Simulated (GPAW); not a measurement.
# Core-hole calculation of the Na K edge in NaHF2 (R-3m)

What does one-electron theory with a core hole give for the Na K edge of NaHF2 (R-3m)?

Calculated with GPAW 26.7.0; X-ray absorption from dipole matrix elements to empty bands, plane-wave PAW LDA.

### 1. Set-up

The structure is trigonal, space group R-3m (No. 166). The conventional cell has a = 3.474 Å, b = 3.474 Å, c = 13.750 Å, α = 90.00°, β = 90.00°, γ = 120.00°. Na has 6 F at 2.32 Å nearest. Nearest to F lie 1 H at 1.13 Å and 3 Na at 2.32 Å. Nearest to H lie 2 F at 1.13 Å. Farther neighbours and most contacts between anions are not listed.

### 2. Ground state of the crystal

The ground state comes first: it tells whether the system has a gap, which decides how the excited electron is treated.

File scf.py:

```python
import numpy as np
from ase import Atoms
from ase.parallel import parprint, paropen
from gpaw import GPAW, PW, FermiDirac, Mixer, MixerDif, setup_paths
from gpaw.test import gen
setup_paths.insert(0, '.')
gen('Na', name='nch1s', xcname='LDA', corehole=(1, 0, 0), write_xml=True)
from gpaw.mpi import world
world.barrier()

atoms = Atoms('NaF2H',
    cell=[[1.737, 1.00285742, 4.58333333],
     [-1.737, 1.00285742, 4.58333333],
     [0, -2.00571484, 4.58333333]],
    scaled_positions=[[0, 0, 0],
     [0.5824, 0.5824, 0.5824],
     [0.4176, 0.4176, 0.4176],
     [0.5, 0.5, 0.5]],
    pbc=True)
atoms.calc = calc = GPAW(legacy_gpaw=True, mode=PW(500), xc='LDA', setups={0: 'nch1s'},
    kpts={'size': (8, 8, 8), 'gamma': True}, occupations=FermiDirac(0.05),
    charge=0, mixer=Mixer(0.1, 5, 50), maxiter=150,
    convergence={'density': 0.0001}, txt='scf.txt')
energy = atoms.get_potential_energy() + calc.get_reference_energy()
ef = calc.get_fermi_level()
out = dict(energy=energy, fermi=ef, forces=atoms.get_forces().tolist())
parprint(f'all-electron energy {energy:.4f} eV, Fermi level {ef:.4f} eV')
ev = np.array([[calc.get_eigenvalues(k, s) for k in range(len(calc.get_ibz_k_points()))] for s in range(calc.get_number_of_spins())])
out['homo'], out['lumo'], out['counts'] = ev[ev < ef].max(), ev[ev > ef].min(), sorted(set((ev < ef).sum((0, 2)).tolist()))
out['filled'] = (ev[:, 0] < ef).sum(1).tolist()
import json
with paropen('out.json', 'w') as f:
    json.dump(out, f)
```

Run with:

```sh
$ OMP_NUM_THREADS=1 mpirun -n 4 gpaw python scf.py
```

Numbers of over 12 decimals in the logs are rounded to 6 here.

Output:

```text
Input parameters:
  convergence: {density: 0.0001}
  kpts: {gamma: True,
         size: (8, 8, 8)}
  maxiter: 150
  mixer: {backend: pulay,
          beta: 0.1,
          method: separate,
          nmaxold: 5,
          weight: 50}
  mode: {ecut: 500.0,
         name: pw}
  occupations: {fixmagmom: False,
                name: fermi-dirac,
                width: 0.05}
  setups: {0: nch1s}

Initialize ...

[... PAW data sets ...]

Reference energy: -9808.755087  # eV

Spin-paired calculation

[... convergence settings ...]
Symmetries present (total): 4
  [... symmetry matrices ...]

512 k-points: 8 x 8 x 8 Monkhorst-Pack grid + [1/16,1/16,1/16]
150 k-points in the irreducible part of the Brillouin zone
       k-points in crystal coordinates                weights
   0:     0.00000000    0.00000000    0.00000000          1/512
   1:     0.00000000    0.00000000    0.12500000          2/512
   2:     0.00000000    0.00000000    0.25000000          2/512
   3:     0.00000000    0.00000000    0.37500000          2/512
   4:     0.00000000    0.00000000    0.50000000          1/512
   5:     0.12500000   -0.12500000    0.00000000          2/512
   6:     0.12500000   -0.12500000    0.12500000          4/512
   7:     0.12500000   -0.12500000    0.25000000          4/512
   8:     0.12500000   -0.12500000    0.37500000          4/512
   9:     0.12500000   -0.12500000    0.50000000          2/512
          ...
 149:     0.50000000    0.50000000    0.50000000          1/512

Wave functions: Plane wave expansion
  Cutoff energy: 500.000 eV
  Number of coefficients (min, max): 1187, 1240
  Pulay-stress correction: 0.000000 eV/Ang^3 (de/decut=0.000000)
  Using FFTW library
  Wavefunction extrapolation:
    Improved wavefunction reuse through dual PAW basis

Occupation numbers: Fermi-Dirac:
  width: 0.0500  # eV

Eigensolver
   Davidson(niter=2)

Densities:
  Coarse grid: 27*27*27 grid
  Fine grid: 54*54*54 grid
  Total Charge: 0.000000

Density mixing:
  Method: separate
  Backend: pulay
  Linear mixing parameter: 0.1
  old densities: 5
  Width of damping distribution: 1.1
  Damping of long wavelength oscillations: 50

[... Hamiltonian set-up ...]
Number of atoms: 4
Number of atomic orbitals: 16
Number of bands in calculation: 16
Number of valence electrons: 22
Bands to converge: occupied

... initialized

Initializing position-dependent things.

Density initialized from atomic densities
Creating initial wave functions:
  16 bands from LCAO basis set

       F

       H
       F

       Na

Atomic positions and initial magnetic moments

Positions:
   0 Na     0.000000    0.000000    0.000000    ( 0.0000,  0.0000,  0.0000)
   1 F      0.000000   -0.000000    8.008000    ( 0.0000,  0.0000,  0.0000)
   2 F      0.000000   -0.000000    5.742000    ( 0.0000,  0.0000,  0.0000)
   3 H      0.000000    0.000000    6.875000    ( 0.0000,  0.0000,  0.0000)

Unit cell:
           periodic     x           y           z      points  spacing
  1. axis:    yes    1.737000    1.002857    4.583333    27     0.1089
  2. axis:    yes   -1.737000    1.002857    4.583333    27     0.1089
  3. axis:    yes    0.000000   -2.005715    4.583333    27     0.1089

  Lengths:   5.002983   5.002983   5.002983
  Angles:   40.631430  40.631430  40.631430

Effective grid spacing dv^(1/3) = 0.1345

iter:   1   -19.297164
iter:   2   -18.914705   -1.53  -1.20
iter:   3   -18.470340   -1.12  -1.28
iter:   4   -18.459587   -2.21  -1.52
iter:   5   -18.445662   -2.44  -1.90
iter:   6   -18.447711   -3.15  -2.75
iter:   7   -18.445476c  -3.74  -2.52
iter:   8   -18.445503c  -3.48  -2.94
iter:   9   -18.445183c  -4.15  -3.08
iter:  10   -18.445179c  -6.71  -4.00c
iter:  11   -18.445180c  -6.58  -4.51c
iter:  12   -18.445179c  -7.71c -4.46c

Converged after 12 iterations.

Dipole moment: (-0.000000, 0.000000, -0.000000) |e|*Ang

Energy contributions relative to reference atoms: (reference = -9808.755087)

Kinetic:        +19.581218
Potential:      -20.253570
External:        +0.000000
XC:             -18.172144
Entropy (-ST):   -0.000000
Local:           +0.399316
SIC:             +0.000000
--------------------------
Free energy:    -18.445179
Extrapolated:   -18.445179

Showing only first 2 kpts
 Kpt  Band  Eigenvalues  Occupancy
  0     9     -4.06109    2.00000
  0    10     -3.99453    2.00000
  0    11      2.76498    0.00000
  0    12      9.03946    0.00000

  1     9     -4.07617    2.00000
  1    10     -3.96875    2.00000
  1    11      3.18924    0.00000
  1    12      9.13953    0.00000

Fermi level: -1.79454

Gap: 6.597 eV
Transition (v -> c):
  (s=0, k=149, n=10, [0.50, 0.50, 0.50]) -> (s=0, k=0, n=11, [0.00, 0.00, 0.00])
Direct/indirect transitions are different
Direct gap: 6.760 eV
Transition at: (s=0, k=0, n=10, [0.00, 0.00, 0.00])

Forces in eV/Ang:
  0 Na    0.00000    0.00000    0.00000
  1 F     0.00000    0.00000    0.39295
  2 F     0.00000   -0.00000   -0.39295
  3 H     0.00000    0.00000    0.00000
Scalar-relativistic atomic LDA calculation for Na (Sodium, Z=11)
Core hole in 1s state (1s occupation: 2.0)
450 radial gridpoints.
|------------------------------------------------|
|------------------------------------------------|
[... the atom generator's iteration count ...]

Energy contributions:
-------------------------
Kinetic:     +161.500230
XC:           -13.538620
Potential:   -309.611169
-------------------------
Total:       -161.649559

state      eigenvalue         ekin         rmax
-----------------------------------------------
1s^2.0 :   -37.779015    55.931653        0.093
2s^2.0 :    -2.070044     6.803056        0.609
2p^6.0 :    -1.059325     5.944816        0.540
3s^1.0 :    -0.103607     0.361914        3.239
3p^0.0 :    -0.028429     0.162927        4.946
-----------------------------------------------
(units: Bohr and Hartree)

Generating PAW setup
Kinetic energy of the core from tauc = 125.663498
Cutoffs:
rc(s)=2.270
rc(p)=2.300
rc(d)=2.340
rc(vbar)=2.330
rc(comp)=2.230
rc(nct)=2.340

Kinetic energy of the core states: 125.469417
Charge: 0.0
Core electrons: 4.0
Valence electrons: 7.0
Pseudo-core charge: 0.145027
Shape function alpha=2.011
Pseudo-electron charge 1.893155
state    eigenvalue         norm
--------------------------------
3s(1) :    -0.103607     0.998378
*s    :     0.896393
2p(6) :    -1.059325     0.124958
3p(0) :    -0.028429     0.994890
*d    :     0.000000
--------------------------------

Diagonalizing with gridspacing h=0.050

state   all-electron     PAW
-------------------------------
3s:      -0.103607    -0.103618
2p:      -1.059325    -1.059594
*d:                    0.024976
*f:                    0.060628
-------------------------------
all-electron energy -9827.2003 eV, Fermi level -1.7945 eV
```

Wall time 22 s (4 MPI ranks of Arm Neoverse V2, shared host); peak memory 0.2 GiB; 88 s of CPU time.

The mesh shows a gap of 6.60 eV, so the hole is first treated in a charged cell, without the excited electron.

### 3. Spectrum without a core hole, Na atom 1

This cheap baseline ignores the attraction of the hole: it shows the absorber's empty states as they are in the ground state. The data set with a hole of occupation 0 only carries the core orbital.

The absorber has 6 F at 2.32 Å (distorted octahedral, site symmetry -3m).

File xas.py:

```python
import numpy as np
from ase import Atoms
from ase.parallel import parprint, paropen
from gpaw import GPAW, PW, FermiDirac, Mixer, MixerDif, setup_paths
from gpaw.test import gen
setup_paths.insert(0, '.')
gen('Na', name='nch1s', xcname='LDA', corehole=(1, 0, 0), write_xml=True)
from gpaw.mpi import world
world.barrier()

atoms = Atoms('NaF2H',
    cell=[[1.737, 1.00285742, 4.58333333],
     [-1.737, 1.00285742, 4.58333333],
     [0, -2.00571484, 4.58333333]],
    scaled_positions=[[0, 0, 0],
     [0.5824, 0.5824, 0.5824],
     [0.4176, 0.4176, 0.4176],
     [0.5, 0.5, 0.5]],
    pbc=True)
atoms.calc = calc = GPAW(legacy_gpaw=True, mode=PW(500), xc='LDA', setups={0: 'nch1s'},
    kpts={'size': (8, 8, 8), 'gamma': True}, occupations=FermiDirac(0.02),
    charge=0, mixer=Mixer(0.1, 5, 50), maxiter=150,
    convergence={'density': 0.0001}, txt='scf.txt')
energy = atoms.get_potential_energy() + calc.get_reference_energy()
ef = calc.get_fermi_level()
out = dict(energy=energy, fermi=ef, forces=atoms.get_forces().tolist())
parprint(f'all-electron energy {energy:.4f} eV, Fermi level {ef:.4f} eV')
ev = np.array([[calc.get_eigenvalues(k, s) for k in range(len(calc.get_ibz_k_points()))] for s in range(calc.get_number_of_spins())])
out['homo'], out['lumo'], out['counts'] = ev[ev < ef].max(), ev[ev > ef].min(), sorted(set((ev < ef).sum((0, 2)).tolist()))
out['filled'] = (ev[:, 0] < ef).sum(1).tolist()

from ase.units import Ha
from gpaw.xas import dipole_matrix_elements
nb = int(calc.get_number_of_electrons() / 2) + 32
top = nb
nscf = calc.fixed_density(kpts={'size': (5, 5, 5), 'gamma': True},
    convergence={'eigenstates': 1.0}, txt='nscf.txt')
nscf.diagonalize_full_hamiltonian(nbands=nb)
cell = atoms.cell.array
ops = [cell.T @ U.T @ np.linalg.inv(cell.T) for U in nscf.wfs.kd.symmetry.op_scc]
filled = [11]  # bands filled in the ground state, by spin
E = np.arange(-25, 34, 0.1)
fwhm = np.interp(E, [4, 25], [0.9, 3.5])
Y, X, zero, highest = 0, 0, 1e9, 1e9
for spin in range(nscf.get_number_of_spins()):
    wfs = nscf.wfs
    A = dipole_matrix_elements(wfs.setups[0])
    eps = np.zeros((wfs.kd.nibzkpts, nb))
    d = np.zeros((3, A.shape[1], wfs.kd.nibzkpts, nb), complex)
    for kpt in wfs.kpt_u:
        if kpt.s == spin and 0 in kpt.P_ani:
            eps[kpt.k] = kpt.eps_n * Ha
            d[:, :, kpt.k] = (kpt.weight * wfs.nspins / 2) ** 0.5 * np.inner(A, kpt.P_ani[0])
    world.sum(eps)
    world.sum(d)
    T = np.einsum('amkn,bmkn->abkn', d, d.conj()).real
    T = sum(np.einsum('ai,ijkn,bj->abkn', R, T, R) for R in ops) / len(ops)
    empty = np.ones_like(eps, bool) & (np.arange(nb) >= filled[spin])
    zero, highest = min(zero, eps[empty].min()), min(highest, eps[:, top - 1].min())
    lines = [(eps, T, empty)] if spin == 0 else lines + [(eps, T, empty)]
for eps, T, empty in lines:
    f = np.einsum('aakn->akn', T).reshape(3, -1)
    x = eps.ravel() - zero
    w = np.interp(x, E, fwhm) / 2.35482
    g = np.exp(-0.5 * ((E[:, None] - x) / w) ** 2) / (w * (2 * np.pi) ** 0.5)
    Y = Y + (f * empty.ravel()) @ g.T
    X = X + (f * ~empty.ravel()) @ g.T
out.update(E=E.round(2).tolist(), xas=Y.tolist(), xes=X.tolist(), zero=zero, valid=highest - zero, nk=len(eps), nb=nb)
for i in range(0, len(E), 10):
    parprint(f'{E[i]:7.2f}', *(f'{v:10.3e}' for v in Y[:, i]))
import json
with paropen('out.json', 'w') as f:
    json.dump(out, f)
```

Run with:

```sh
$ OMP_NUM_THREADS=1 mpirun -n 4 gpaw python xas.py
```

Output:

```text
Input parameters:
  convergence: {density: 0.0001}
  kpts: {gamma: True,
         size: (8, 8, 8)}
  maxiter: 150
  mixer: {backend: pulay,
          beta: 0.1,
          method: separate,
          nmaxold: 5,
          weight: 50}
  mode: {ecut: 500.0,
         name: pw}
  occupations: {fixmagmom: False,
                name: fermi-dirac,
                width: 0.02}
  setups: {0: nch1s}

Initialize ...

[...]
*d    :     0.000000
--------------------------------

Diagonalizing with gridspacing h=0.050

state   all-electron     PAW
-------------------------------
3s:      -0.103607    -0.103618
2p:      -1.059325    -1.059594
*d:                    0.024976
*f:                    0.060628
-------------------------------
all-electron energy -9827.2003 eV, Fermi level -1.7945 eV
[...]
32.00  5.533e-06  5.533e-06  5.619e-06
  33.00  5.873e-06  5.873e-06  5.123e-06
[key lines of the parts left out:]
Converged after 12 iterations.
Dipole moment: (-0.000000, 0.000000, -0.000000) |e|*Ang
Free energy:    -18.445179
Fermi level: -1.79454
```

It took 66 s on 4 MPI ranks; peak memory 0.4 GiB.

The Na K spectrum, Na atom 1, no core hole (energy from the lowest empty level; intensity scaled to a mean of 1 over the first 20 eV; polarised curves are means over the symmetry-equivalent atoms):

```csv
E (eV),isotropic,ε ⊥ c,ε ∥ c
-2.0,0.00,0.00,0.00
-1.0,0.00,0.00,0.00
0.0,0.00,0.00,0.01
1.0,0.07,0.06,0.08
2.0,0.13,0.07,0.27
3.0,0.31,0.33,0.28
4.0,0.35,0.26,0.52
5.0,0.77,0.78,0.74
6.0,0.77,0.63,1.05
7.0,0.97,1.00,0.90
8.0,1.14,1.08,1.26
9.0,0.98,0.83,1.29
10.0,0.88,0.68,1.26
11.0,1.28,1.28,1.28
12.0,2.51,2.88,1.77
13.0,2.95,3.32,2.21
14.0,1.95,2.03,1.78
15.0,1.07,1.01,1.20
16.0,0.79,0.75,0.87
17.0,0.75,0.76,0.74
18.0,0.81,0.87,0.71
19.0,0.94,1.02,0.78
20.0,1.04,1.12,0.87
21.0,1.04,1.11,0.92
22.0,0.93,0.96,0.86
23.0,0.78,0.78,0.77
24.0,0.69,0.64,0.77
25.0,0.64,0.56,0.81
26.0,0.60,0.49,0.82
27.0,0.54,0.41,0.80
28.0,0.50,0.36,0.78
29.0,0.48,0.35,0.76
30.0,0.47,0.36,0.69
31.0,0.46,0.41,0.57
32.0,0.46,0.46,0.47
```

Main maxima below 24 eV (height): 7.7 eV (1.16), 12.7 eV (3.02) and 20.5 eV (1.06). A K edge sees empty p states on the absorber.

The same matrix elements for filled bands give the Na K emission of Na atom 1 (ground-state approximation; energy from the lowest empty level, largest value 1):

| E (eV) | emission |
| --- | --- |
| -24.00 | 0.10 |
| -23.25 | 0.00 |
| -22.50 | 0.00 |
| -21.75 | 0.00 |
| -21.00 | 0.00 |
| -20.25 | 0.00 |
| -19.50 | 0.00 |
| -18.75 | 0.00 |
| -18.00 | 0.00 |
| -17.25 | 0.00 |
| -16.50 | 0.00 |
| -15.75 | 0.00 |
| -15.00 | 0.00 |
| -14.25 | 0.00 |
| -13.50 | 0.00 |
| -12.75 | 0.00 |
| -12.00 | 0.00 |
| -11.25 | 0.00 |
| -10.50 | 0.00 |
| -9.75 | 0.00 |
| -9.00 | 0.00 |
| -8.25 | 0.00 |
| -7.50 | 0.01 |
| -6.75 | 0.00 |
| -6.00 | 0.00 |
| -5.25 | 0.00 |
| -4.50 | 0.00 |
| -3.75 | 0.00 |
| -3.00 | 0.00 |
| -2.25 | 0.00 |
| -1.50 | 0.00 |
| -0.75 | 0.00 |
| 0.00 | 0.00 |
| 0.75 | 0.00 |
| 1.50 | 0.00 |
| 2.25 | 0.00 |
| 3.00 | 0.00 |

Emission maxima: -24.8 eV (1.00).

### 4. Supercell without a hole, the energy reference

The photon energy needs a difference of total energies, so the cell and mesh of the coming hole run are first run without a hole.

Changes to scf.py since step 2:

```diff
@@ -10,13 +10,33 @@
 
-atoms = Atoms('NaF2H',
-    cell=[[1.737, 1.00285742, 4.58333333],
-     [-1.737, 1.00285742, 4.58333333],
-     [0, -2.00571484, 4.58333333]],
+atoms = Atoms('Na6F12H6',
+    cell=[[3.474, 6.01714451, 0],
+     [5.211, 1.00285742, 4.58333333],
+     [5.211, -1.00285742, -4.58333333]],
     scaled_positions=[[0, 0, 0],
-     [0.5824, 0.5824, 0.5824],
-     [0.4176, 0.4176, 0.4176],
-     [0.5, 0.5, 0.5]],
+     [0, 0.33333333, 0.33333333],
+     [0.5, 0, 0],
+     [0, 0.66666667, 0.66666667],
+     [0.5, 0.33333333, 0.33333333],
+     [0.5, 0.66666667, 0.66666667],
+     [0.7088, 0.97066667, 0.22346667],
+     [0.7088, 0.304, 0.5568],
+     [0.2088, 0.97066667, 0.22346667],
+     [0.7088, 0.63733333, 0.89013333],
+     [0.2088, 0.304, 0.5568],
+     [0.2088, 0.63733333, 0.89013333],
+     [0.7912, 0.696, 0.4432],
+     [0.7912, 0.02933333, 0.77653333],
+     [0.2912, 0.696, 0.4432],
+     [0.7912, 0.36266667, 0.10986667],
+     [0.2912, 0.02933333, 0.77653333],
+     [0.2912, 0.36266667, 0.10986667],
+     [0.75, 0.83333333, 0.33333333],
+     [0.75, 0.16666667, 0.66666667],
+     [0.25, 0.83333333, 0.33333333],
+     [0.75, 0.5, 0],
+     [0.25, 0.16666667, 0.66666667],
+     [0.25, 0.5, 0]],
     pbc=True)
 atoms.calc = calc = GPAW(legacy_gpaw=True, mode=PW(500), xc='LDA', setups={0: 'nch1s'},
-    kpts={'size': (8, 8, 8), 'gamma': True}, occupations=FermiDirac(0.05),
+    kpts={'size': (2, 2, 2), 'gamma': True}, occupations=FermiDirac(0.02),
     charge=0, mixer=Mixer(0.1, 5, 50), maxiter=150,
```

Run with:

```sh
$ OMP_NUM_THREADS=1 mpirun -n 4 gpaw python scf.py
```

Output:

```text
Input parameters:
  convergence: {density: 0.0001}
  kpts: {gamma: True,
         size: (2, 2, 2)}
  maxiter: 150
  mixer: {backend: pulay,
          beta: 0.1,
          method: separate,
          nmaxold: 5,
          weight: 50}
  mode: {ecut: 500.0,
         name: pw}
  occupations: {fixmagmom: False,
                name: fermi-dirac,
                width: 0.02}
  setups: {0: nch1s}

Initialize ...

[...]
3s(1) :    -0.103607     0.998378
*s    :     0.896393
2p(6) :    -1.059325     0.124958
3p(0) :    -0.028429     0.994890
*d    :     0.000000
--------------------------------

Diagonalizing with gridspacing h=0.050

state   all-electron     PAW
-------------------------------
3s:      -0.103607    -0.103618
2p:      -1.059325    -1.059594
*d:                    0.024976
*f:                    0.060628
-------------------------------
all-electron energy -58963.2028 eV, Fermi level -1.7937 eV
[key lines of the parts left out:]
Converged after 13 iterations.
Dipole moment: (0.000000, 0.000000, 0.000000) |e|*Ang
Free energy:   -110.672311
Fermi level: -1.79369
```

Elapsed: 33 s, on 4 MPI ranks; peak memory 0.38 GiB; 2.2 min of CPU time.

Reference energy: -58963.203 eV with the cores included.

(Continued in part 2 of 3.)

[Banner, clock and machine lines of the logs are left out without a mark of their own.]

[Logs are printed without paths, hosts, clocks, repeated set-up lines and the standing remarks that a program may print on its own settings, such as how far it seeks lower states.]

[Hosts, paths, dates, database ids (printed as entryN), source tags and the programs' standing remarks are cut or masked in the printed files.]

[Lists of maxima count a maximum above −3 eV only where it reaches 4 % of the highest in the window and stands out from its surroundings by 2 % of it (1.5 % where it reaches 55 %); shoulders and weaker maxima are passed over, and of the rest the first, up to two pre-edge ones and the few strongest are named.]
